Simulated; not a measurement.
Records of electronic-structure calculations.

```json
{"subject": "The perfect Ta wire along [100], 4 atoms a period", "lattice_ang": [[10.12, 0.0, 0.0], [0.0, 10.12, 0.0], [0.0, 0.0, 3.1615]], "atoms": [["Ta", 0.3518, 0.5, 0.0], ["Ta", 0.6482, 0.5, 0.0], ["Ta", 0.5, 0.3518, 0.5], ["Ta", 0.5, 0.6482, 0.5]], "method": "DFT PBE, plane waves, PAW; relaxation of a wire's period; PAW set soft_1 (and 1 further level or step)", "program": "unnamed code", "settings_of_one_run": "cutoff 420 eV, 1×1×25 k-mesh, Fermi-Dirac occupations, smearing width 0.05 eV, PAW set soft 1", "cost": "2 runs, 20 s in all on 4 threads of Intel Xeon Platinum 8375C at 2.90GHz (Ice Lake), shared host (the runs of this entry)", "notes": "Values taken over the cell’s volume include its vacuum. Spin-orbit coupling is left out. Spin-orbit coupling is left out, which matters for the bands of heavy atoms.", "results": {"cell_length_pbe": "3.162 Å", "ballistic_conductance_by_band_crossings_a_lower_bound_pbe": "3 G₀"}}
```

[Logs are printed without paths, hosts, clocks, repeated set-up lines and the standing remarks that a program may print on its own settings, such as how far it seeks lower states.]

[Hosts, paths, dates, database ids (printed as entryN), source tags and the programs' standing remarks are cut or masked in the printed files.]
